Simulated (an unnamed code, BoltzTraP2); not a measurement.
# ZnPbO2 (invented, CuAu-ordered zincblende type): deformation potentials from strained cells

Aim: how do the band edges of ZnPbO2 (invented, CuAu-ordered zincblende type) move and split under small strains? The cell was relaxed beforehand at this level; its volume lies 19.7 % over that of the starting entry.

Program: the unnamed code. Level of theory: DFT PBE, scalar-relativistic, plane waves, PAW. Results are calculated unless marked as measured.

## 1. Set-up

Symmetry: P-4m2, No. 115, tetragonal system. Conventional cell: a = 3.596 Å, b = 3.596 Å, c = 5.135 Å, α = 90.00°, β = 90.00°, γ = 90.00°. Nearest to Zn lie 4 O at 2.04 Å. Nearest to Pb lie 4 O at 2.41 Å. O has 2 Zn at 2.04 Å and 2 Pb at 2.41 Å nearest. Farther neighbours and most contacts between anions are not listed.

Coordinates:

```cif
data_structure
_symmetry_space_group_name_H-M 'P-4m2'
_symmetry_Int_Tables_number 115
_cell_length_a 3.5959
_cell_length_b 3.5959
_cell_length_c 5.1351
_cell_angle_alpha 90.000
_cell_angle_beta 90.000
_cell_angle_gamma 90.000
_cell_volume 66.40
loop_
_atom_site_label
_atom_site_type_symbol
_atom_site_symmetry_multiplicity
_atom_site_Wyckoff_symbol
_atom_site_fract_x
_atom_site_fract_y
_atom_site_fract_z
_atom_site_occupancy
Zn1 Zn 1 a 0.00000 0.00000 0.00000 1
Pb1 Pb 1 c 0.50000 0.50000 0.50000 1
O1 O 2 g 0.00000 0.50000 0.18763 1
```

## 2. Tighter thresholds

The runs that follow take small differences, which need a base closer to rest than an ordinary relaxation gives.

input.yaml

```yaml
crystal:
  lattice:
    - [3.5959369536, 0.0, 0.0]
    - [0.0, 3.5959369536, 0.0]
    - [0.0, 0.0, 5.1350713072]
  atoms:
    - { symbol: Zn, position: [0.0, 0.0, 0.0] }
    - { symbol: Pb, position: [0.5, 0.5, 0.5] }
    - { symbol: O, position: [0.0, 0.5, 0.1876303451] }
    - { symbol: O, position: [0.5, 0.0, 0.8123696549] }
kpoints:
  mp_grid: { grid: [10, 10, 8] }
hamiltonian:
  xc: pbe
scf:
  occupations: { method: fixed }
output:
  forces: true
  stress: true
  eigenvalues: true
relax:
  adjacent_minimum: "off"
  f_tol: 0.001
  max_steps: 60
  cell: { stress_tol: 0.01 }
```

Command:

```console
$ dft run input.yaml --threads 2 --pin off --max-ram 5120MiB --backend cpu --events-out ev --progress --plain --runs-dir out
```

Numbers of over 12 decimals in the logs are rounded to 6 here.

Output:

```text
Engine: dft, x86_64-unknown-linux-gnu
Pseudopotentials: kind: paw
Pseudopotential: Zn, paw, valence charge 12, recommended cutoff 420 eV (normal), Zn.paw
Pseudopotential: Pb, paw, valence charge 14, recommended cutoff 420 eV (normal), Pb.paw
Pseudopotential: O, paw, valence charge 6, recommended cutoff 420 eV (normal), O.paw
Functional definition: PBE
  parameter kappa = 0.804
[...]
F+E_penalty+E_count = -16359.63518159 eV   max|allowed force component| = 1.568e-4 eV/Å   (the final SCF, on the basis selected at the relaxed cell)
  cell:  # Å, volume = 66.4109 Å³
    - [3.596050, 0.0, 0]
    - [0.0, 3.596050, 0.0]
    - [0, 0.0, 5.135559]
  atoms:
    - { symbol: Zn, position: [0, 0.0, 0] }
    - { symbol: Pb, position: [0.5, 0.5, 0.500000] }
    - { symbol: O, position: [0, 0.5, 0.187684] }
    - { symbol: O, position: [0.5, 0.0, 0.812316] }
[key lines of the parts left out:]
SCF converged after 7 iterations
Free energy (F): -16359.635182 eV
Fermi energy:    8.245164 eV
P = ⅓ Tr σ = -0.0014 GPa (-0.014 kbar)
```

Elapsed: 39 s, on 2 threads of Intel Xeon 6975P-C (Granite Rapids), shared host; peak memory 0.55 GiB; 77 s of CPU time.

Little changed from the start: no atom moved by 0.005 Å and no cell edge by 0.1 %.

Numbers from this step:

```yaml
free_energy: -16359.6352 eV
pressure: -0.001399 GPa
energy_per_atom: -4089.9088 eV
volume_per_atom: 16.60 Å³
vbm_k: -0.5, -0.5, -0.5
cbm_k: 0, 0, -0.5
gap_on_the_ground_state_mesh: 0.5507 eV
direct_gap_on_the_ground_state_mesh: 0.9724 eV
```

## 3. Curvature at the band edges

The curvature is taken from levels at small steps around each extremum, in 13 directions and at two step lengths.

input.yaml

```yaml
crystal:
  lattice:
    - [3.5960496626, 0.0, 0.0]
    - [0.0, 3.5960496626, 0.0]
    - [0.0, 0.0, 5.1355589711]
  atoms:
    - { symbol: Zn, position: [0.0, 0.0, 0.0] }
    - { symbol: Pb, position: [0.5, 0.5, 0.5] }
    - { symbol: O, position: [0.0, 0.5, 0.1876840377] }
    - { symbol: O, position: [0.5, 0.0, 0.8123159623] }
kpoints:
  mp_grid: { grid: [10, 10, 8] }
hamiltonian:
  xc: pbe
scf:
  occupations: { method: gaussian, width: 0.01 }
  n_extra_bands: 10
output:
  eigenvalues: true
  eigenstates:
    kpoints:
      - [0.0, 0.0, -0.5]
      - [0.004578633, 0.0, -0.5]
      - [0.0, 0.004578633, -0.5]
      - [0.0, 0.0, -0.493461203]
      - [0.003237582, 0.003237582, -0.5]
      - [0.003237582, -0.003237582, -0.5]
      - [0.003237582, 0.0, -0.495376372]
      - [0.003237582, 0.0, -0.504623628]
      [... 257 more points cut here ...]
checkpoint:
  read: start.run
  write: ck
  compress: false
  write_wavefunctions: false
  write_every: 100000
```

Output:

```text
Warning: checkpoint.read: basis.xc_grid differs: saved 2, current 1 (points along each axis for each point of the dense box; where the key is left out runs that use forces, runs that use the stress, dielectric runs by a finite field, finite-displacement phonons, runs of phonons.displacement_patterns under a GGA or a meta-GGA, phonons by method: dfpt, dielectric runs by the response, runs on support functions, runs on [...]
[...]
--- Band table (eV; the first three rows and the last of 105) ---
  k-point 0: bands = [... 15 lower, 5.2181, 6.1443, 6.5315, 6.5315, 10.4991, 11.7521, 14.1042, 14.1042, ... 6 higher]
  k-point 1: bands = [... 15 lower, 5.0974, 6.3596, 6.4807, 6.4807, 10.2920, 11.9270, 14.0912, 14.0912, ... 6 higher]
  k-point 2: bands = [... 15 lower, 4.9690, 6.3430, 6.3430, 6.8429, 9.8031, 12.3333, 14.0610, 14.0610, ... 6 higher]
  k-point 104: bands = [... 15 lower, 4.1751, 4.6763, 5.1692, 8.2452, 10.6813, 10.6813, 13.9108, 15.0272, ... 6 higher]
[key lines of the parts left out:]
SCF converged after 2 iterations
Free energy (F): -16359.635247 eV
Fermi energy:    8.520539 eV
```

Elapsed: 13 s, on 2 threads; peak memory 0.55 GiB; 25 s of CPU time.

This step gave:

```
gap                             : 0.5508 eV
gap on the ground-state mesh    : 0.5508 eV
least direct gap at the extrema : 0.9724 eV
```

Principal masses from central differences at 0.008 and 0.03 1/Å; none where several bands meet, where no mass tensor could be fitted or where the gap at the point is too small for a parabola. Band extrema:

| band | point | k1 | k2 | k3 | valleys in the zone | degeneracy | E - E_VBM (eV) | direct gap there (eV) | m1 (m_e) | m2 (m_e) | m3 (m_e) | DOS mass of one valley (m_e) | conductivity mass (m_e) | non-parabolicity (1/eV) |
| --- | --- | --- | --- | --- | --- | --- | --- | --- | --- | --- | --- | --- | --- | --- |
| conduction | Z | 0 | 0 | -0.5 | 1 | 1 | 0.5508 | 0.9724 | 0.153 | 0.354 | 0.354 | 0.268 | 0.246 | - |
| conduction | R | 0 | -0.5 | -0.5 | 2 | 1 | 0.9257 | 2.658 | 0.529 | 0.583 | 0.858 | 0.642 | 0.629 | - |
| conduction | M | -0.5 | -0.5 | 0 | 1 | 2 | 1.046 | 1.509 | - | - | - | - | - | - |
| valence | A | -0.5 | -0.5 | -0.5 | 1 | 1 | 0 | 2.436 | 0.914 | 0.914 | 1.48 | 1.07 | 1.05 | - |
| valence | Z | 0 | 0 | -0.5 | 1 | 1 | -0.4217 | 0.9724 | 0.155 | 3.08 | 3.08 | 1.14 | 0.422 | - |

The refined gap is 0.551 eV, within a few meV of the value on the ground-state mesh. Spin–orbit coupling is left out, and with these heavy atoms it can move the edges and change the masses.

## 4. Strained cell: uniform, +0.5 %

Uniform scaling of the cell gives the volume potentials and the stiffness against it.

The cell differs from the one that the last finished run ended in (a 3.596 → 3.614 Å, b 3.596 → 3.614 Å, c 5.136 → 5.161 Å).

input.yaml

```yaml
crystal:
  lattice:
    - [3.6140299109, 0.0, 0.0]
    - [0.0, 3.6140299109, 0.0]
    - [0.0, 0.0, 5.1612367659]
  atoms:
    - { symbol: Zn, position: [0.0, 0.0, 0.0] }
    - { symbol: Pb, position: [0.5, 0.5, 0.5] }
    - { symbol: O, position: [0.0, 0.5, 0.1876840377] }
    - { symbol: O, position: [0.5, 0.0, 0.8123159623] }
kpoints:
  mp_grid: { grid: [8, 8, 6] }
hamiltonian:
  xc: pbe
scf:
  occupations: { method: gaussian, width: 0.01 }
  n_extra_bands: 8
output:
  forces: true
  stress: true
  eigenvalues: true
  eigenstates:
    kpoints:
      - [0.0, 0.0, 0.5]
      - [0.0, 0.5, 0.5]
      - [0.5, 0.0, 0.5]
      - [0.5, 0.5, 0.0]
      - [0.5, 0.5, 0.5]
  write_potential: true
  volumetric_format: npy
relax:
  adjacent_minimum: "off"
  f_tol: 0.002
  max_steps: 30
```

Output:

```text
[...]
k-point 59: bands = [... 15 lower, 4.0461, 4.5090, 4.9958, 8.0195, 10.4684, 10.4684, 13.7022, 14.6921, ... 4 higher]
--- Relaxed structure (3 steps of the walk, 3 accepted, 0 SCFs on fresh bases) ---
  F+E_penalty+E_count = -16359.63107920 eV   max|allowed force component| = 2.759e-5 eV/Å
  atoms:
    - { symbol: Zn, position: [0, 0.0, 0] }
    - { symbol: Pb, position: [0.5, 0.5, 0.5] }
    - { symbol: O, position: [0, 0.5, 0.188212] }
    - { symbol: O, position: [0.5, 0.0, 0.811788] }
[key lines of the parts left out:]
SCF converged after 4 iterations
Free energy (F): -16359.631079 eV
Fermi energy:    8.297357 eV
P = ⅓ Tr σ = -1.2644 GPa (-12.644 kbar)
```

Run time: 11 s. Hardware: 2 threads; peak memory 0.5 GiB; 21 s of CPU time.

Hardly anything moved in the relaxation; the energy changed by under 0.2 meV an atom.

From the run's Fermi level; bands 1 to 19 are filled. Levels at the listed points:

| k1 | k2 | k3 | band 17 (eV) | band 18 (eV) | band 19 (eV) | band 20 (eV) | band 21 (eV) | band 22 (eV) |
| --- | --- | --- | --- | --- | --- | --- | --- | --- |
| 0 | 0 | 0.5 | -2.399 | -2.399 | -0.6867 | 0.2779 | 4.677 | 5.459 |
| 0 | 0.5 | 0.5 | -2.498 | -2.368 | -1.982 | 0.6718 | 4.072 | 4.11 |
| 0.5 | 0 | 0.5 | -2.498 | -2.368 | -1.982 | 0.6718 | 4.072 | 4.11 |
| 0.5 | 0.5 | 0 | -3.554 | -3.103 | -0.7375 | 0.8024 | 0.8024 | 5.616 |
| 0.5 | 0.5 | 0.5 | -3.788 | -3.302 | -0.2779 | 2.171 | 2.171 | 5.405 |

The pressure is -1.26 GPa.

## 5. Strained cell: uniform, -0.5 %

The opposite sign, so that central differences cancel the even orders.

The cell differs from the one that the last finished run ended in (a 3.614 → 3.578 Å, b 3.614 → 3.578 Å, c 5.161 → 5.110 Å).

Edit input.yaml of step 4 so:

```diff
@@ -2,5 +2,5 @@
   lattice:
-    - [3.6140299109, 0.0, 0.0]
-    - [0.0, 3.6140299109, 0.0]
-    - [0.0, 0.0, 5.1612367659]
+    - [3.5780694142, 0.0, 0.0]
+    - [0.0, 3.5780694142, 0.0]
+    - [0.0, 0.0, 5.1098811762]
   atoms:
```

Output:

```text
[...]
Crystal: 4 atoms, lattice volume = 65.420 Å³
Basis set: ecut = 420 eV, 1261 PW (Γ), exchange–correlation on 48×48×72 points (8 copies of the dense FFT grid, shifted against one another)
Bands: 27, of which v1, the nominal top of the filled ones, is band 19 counted from 1 (18 counted from 0)
Symmetry: 8 space group operations
[...]
k-point 59: bands = [... 15 lower, 4.3074, 4.8486, 5.3473, 8.4764, 10.8990, 10.8990, 14.1239, 15.3681, ... 4 higher]
--- Relaxed structure (3 steps of the walk, 3 accepted, 0 SCFs on fresh bases) ---
  F+E_penalty+E_count = -16359.63095372 eV   max|allowed force component| = 1.032e-5 eV/Å
  atoms:
    - { symbol: Zn, position: [0, 0.0, 0.0] }
    - { symbol: Pb, position: [0.5, 0.5, 0.5] }
    - { symbol: O, position: [0, 0.5, 0.187161] }
    - { symbol: O, position: [0.5, 0.0, 0.812839] }
[key lines of the parts left out:]
SCF converged after 4 iterations
Free energy (F): -16359.630954 eV
Fermi energy:    8.748846 eV
P = ⅓ Tr σ = 1.3570 GPa (13.570 kbar)
```

Elapsed: 12 s, on 2 threads; peak memory 0.5 GiB.

Hardly anything moved in the relaxation; the energy changed by under 0.2 meV an atom.

From the run's Fermi level; bands 1 to 19 are filled. Levels at the listed points:

| k1 | k2 | k3 | band 17 (eV) | band 18 (eV) | band 19 (eV) | band 20 (eV) | band 21 (eV) | band 22 (eV) |
| --- | --- | --- | --- | --- | --- | --- | --- | --- |
| 0 | 0 | 0.5 | -2.477 | -2.477 | -0.7077 | 0.2724 | 4.704 | 5.542 |
| 0 | 0.5 | 0.5 | -2.606 | -2.429 | -2.033 | 0.6278 | 4.116 | 4.201 |
| 0.5 | 0 | 0.5 | -2.606 | -2.429 | -2.033 | 0.6278 | 4.116 | 4.201 |
| 0.5 | 0.5 | 0 | -3.712 | -3.202 | -0.7387 | 0.738 | 0.738 | 5.596 |
| 0.5 | 0.5 | 0.5 | -3.9 | -3.402 | -0.2724 | 2.15 | 2.15 | 5.375 |

The pressure is 1.36 GPa.

## 6. Strained cell: along x, +0.5 %

A stretch along x gives the potentials and stresses for that axis.

The cell differs from the one that the last finished run ended in (a 3.578 → 3.614 Å, b 3.578 → 3.596 Å, c 5.110 → 5.136 Å).

Edit input.yaml of step 5 so:

```diff
@@ -2,5 +2,5 @@
   lattice:
-    - [3.5780694142, 0.0, 0.0]
-    - [0.0, 3.5780694142, 0.0]
-    - [0.0, 0.0, 5.1098811762]
+    - [3.6140299109, 0.0, 0.0]
+    - [0.0, 3.5960496626, 0.0]
+    - [0.0, 0.0, 5.1355589711]
   atoms:
```

Output:

```text
[...]
Crystal: 4 atoms, lattice volume = 66.743 Å³
Basis set: ecut = 420 eV, 1281 PW (Γ), exchange–correlation on 50×50×72 points (8 copies of the dense FFT grid, shifted against one another)
Bands: 27, of which v1, the nominal top of the filled ones, is band 19 counted from 1 (18 counted from 0)
Symmetry: 4 space group operations
[...]
k-point 99: bands = [... 15 lower, 4.1342, 4.6179, 5.1157, 8.1728, 10.6044, 10.6378, 13.8330, 14.9095, ... 4 higher]
--- Relaxed structure (5 steps of the walk, 5 accepted, 0 SCFs on fresh bases) ---
  F+E_penalty+E_count = -16359.63443670 eV   max|allowed force component| = 4.633e-4 eV/Å
  atoms:
    - { symbol: Zn, position: [0, 0, -0.000109354] }
    - { symbol: Pb, position: [0.5, 0.500000, 0.499672] }
    - { symbol: O, position: [0, 0.500000, 0.187915] }
    - { symbol: O, position: [0.5, 0, 0.812522] }
[key lines of the parts left out:]
SCF converged after 4 iterations
Free energy (F): -16359.634437 eV
Fermi energy:    8.448746 eV
P = ⅓ Tr σ = -0.4314 GPa (-4.314 kbar)
```

The job ended after 23 s (2 threads; peak memory 0.56 GiB).

Hardly anything moved in the relaxation; the energy changed by under 0.2 meV an atom.

From the run's Fermi level; bands 1 to 19 are filled. Levels at the listed points:

| k1 | k2 | k3 | band 17 (eV) | band 18 (eV) | band 19 (eV) | band 20 (eV) | band 21 (eV) | band 22 (eV) |
| --- | --- | --- | --- | --- | --- | --- | --- | --- |
| 0 | 0 | 0.5 | -2.442 | -2.421 | -0.6945 | 0.276 | 4.677 | 5.437 |
| 0 | 0.5 | 0.5 | -2.546 | -2.397 | -2.006 | 0.6598 | 4.09 | 4.129 |
| 0.5 | 0 | 0.5 | -2.534 | -2.379 | -1.993 | 0.668 | 4.068 | 4.138 |
| 0.5 | 0.5 | 0 | -3.605 | -3.132 | -0.7386 | 0.766 | 0.7971 | 5.603 |
| 0.5 | 0.5 | 0.5 | -3.831 | -3.333 | -0.276 | 2.156 | 2.189 | 5.384 |

## 7. Strained cell: along x, -0.5 %

The same strain reversed: the difference of the two runs gives the linear term.

The cell differs from the one that the last finished run ended in (a 3.614 → 3.578 Å).

Edit input.yaml of step 6 so:

```diff
@@ -2,3 +2,3 @@
   lattice:
-    - [3.6140299109, 0.0, 0.0]
+    - [3.5780694142, 0.0, 0.0]
     - [0.0, 3.5960496626, 0.0]
```

Output:

```text
[...]
Crystal: 4 atoms, lattice volume = 66.079 Å³
Basis set: ecut = 420 eV, 1271 PW (Γ), exchange–correlation on 48×50×72 points (8 copies of the dense FFT grid, shifted against one another)
Bands: 27, of which v1, the nominal top of the filled ones, is band 19 counted from 1 (18 counted from 0)
Symmetry: 4 space group operations
[...]
--- Relaxed structure (5 steps of the walk, 5 accepted, 0 SCFs on fresh bases) ---
  F+E_penalty+E_count = -16359.63437835 eV   max|allowed force component| = 4.698e-4 eV/Å
  atoms:
    - { symbol: Zn, position: [0.0, 0.0, 0.0001566] }
    - { symbol: Pb, position: [0.500000, 0.500000, 0.500348] }
    - { symbol: O, position: [0.0, 0.500000, 0.187422] }
    - { symbol: O, position: [0.500000, 0.0, 0.812073] }
[key lines of the parts left out:]
SCF converged after 4 iterations
Free energy (F): -16359.634378 eV
Fermi energy:    8.593366 eV
P = ⅓ Tr σ = 0.4429 GPa (4.429 kbar)
```

Elapsed: 21 s, on 2 threads; peak memory 0.56 GiB; 42 s of CPU time.

Hardly anything moved in the relaxation; the energy changed by under 0.2 meV an atom.

From the run's Fermi level; bands 1 to 19 are filled. Levels at the listed points:

| k1 | k2 | k3 | band 17 (eV) | band 18 (eV) | band 19 (eV) | band 20 (eV) | band 21 (eV) | band 22 (eV) |
| --- | --- | --- | --- | --- | --- | --- | --- | --- |
| 0 | 0 | 0.5 | -2.454 | -2.433 | -0.7 | 0.2747 | 4.703 | 5.483 |
| 0 | 0.5 | 0.5 | -2.557 | -2.4 | -2.009 | 0.6409 | 4.098 | 4.183 |
| 0.5 | 0 | 0.5 | -2.57 | -2.417 | -2.023 | 0.6317 | 4.119 | 4.173 |
| 0.5 | 0.5 | 0 | -3.659 | -3.172 | -0.7383 | 0.7431 | 0.7757 | 5.61 |
| 0.5 | 0.5 | 0.5 | -3.858 | -3.37 | -0.2747 | 2.131 | 2.167 | 5.395 |

## 8. Strained cell: along z, +0.5 %

A stretch along z gives the potentials and stresses for that axis.

The cell differs from the one that the last finished run ended in (a 3.578 → 3.596 Å, c 5.136 → 5.161 Å).

Edit input.yaml of step 7 so:

```diff
@@ -2,5 +2,5 @@
   lattice:
-    - [3.5780694142, 0.0, 0.0]
+    - [3.5960496626, 0.0, 0.0]
     - [0.0, 3.5960496626, 0.0]
-    - [0.0, 0.0, 5.1355589711]
+    - [0.0, 0.0, 5.1612367659]
   atoms:
```

Output:

```text
[...]
Crystal: 4 atoms, lattice volume = 66.743 Å³
Basis set: ecut = 420 eV, 1297 PW (Γ), exchange–correlation on 50×50×72 points (8 copies of the dense FFT grid, shifted against one another)
Bands: 27, of which v1, the nominal top of the filled ones, is band 19 counted from 1 (18 counted from 0)
Symmetry: 8 space group operations
[...]
k-point 59: bands = [... 15 lower, 4.1311, 4.6249, 5.1024, 8.1629, 10.5876, 10.5876, 13.8551, 14.9280, ... 4 higher]
--- Relaxed structure (3 steps of the walk, 3 accepted, 0 SCFs on fresh bases) ---
  F+E_penalty+E_count = -16359.63448968 eV   max|allowed force component| = 2.722e-5 eV/Å
  atoms:
    - { symbol: Zn, position: [0, 0.0, 0.0] }
    - { symbol: Pb, position: [0.5, 0.5, 0.5] }
    - { symbol: O, position: [0, 0.5, 0.188165] }
    - { symbol: O, position: [0.5, 0.0, 0.811835] }
[key lines of the parts left out:]
SCF converged after 4 iterations
Free energy (F): -16359.634490 eV
Fermi energy:    8.439901 eV
P = ⅓ Tr σ = -0.4318 GPa (-4.318 kbar)
```

It took 10 s on 2 threads; peak memory 0.51 GiB; 20 s of CPU time.

From the run's Fermi level; bands 1 to 19 are filled. Levels at the listed points:

| k1 | k2 | k3 | band 17 (eV) | band 18 (eV) | band 19 (eV) | band 20 (eV) | band 21 (eV) | band 22 (eV) |
| --- | --- | --- | --- | --- | --- | --- | --- | --- |
| 0 | 0 | 0.5 | -2.41 | -2.41 | -0.692 | 0.277 | 4.703 | 5.505 |
| 0 | 0.5 | 0.5 | -2.52 | -2.388 | -1.999 | 0.6444 | 4.101 | 4.154 |
| 0.5 | 0 | 0.5 | -2.52 | -2.388 | -1.999 | 0.6444 | 4.101 | 4.154 |
| 0.5 | 0.5 | 0 | -3.607 | -3.142 | -0.738 | 0.7802 | 0.7802 | 5.623 |
| 0.5 | 0.5 | 0.5 | -3.815 | -3.337 | -0.277 | 2.148 | 2.148 | 5.415 |

(Continued in part 2 of 2.)

[Launcher and loader lines and one remark on files are left out of these logs.]

[Logs are printed without paths, hosts, clocks, repeated set-up lines and the standing remarks that a program may print on its own settings, such as how far it seeks lower states.]

[Hosts, paths, dates, database ids (printed as entryN), source tags and the programs' standing remarks are cut or masked in the printed files.]
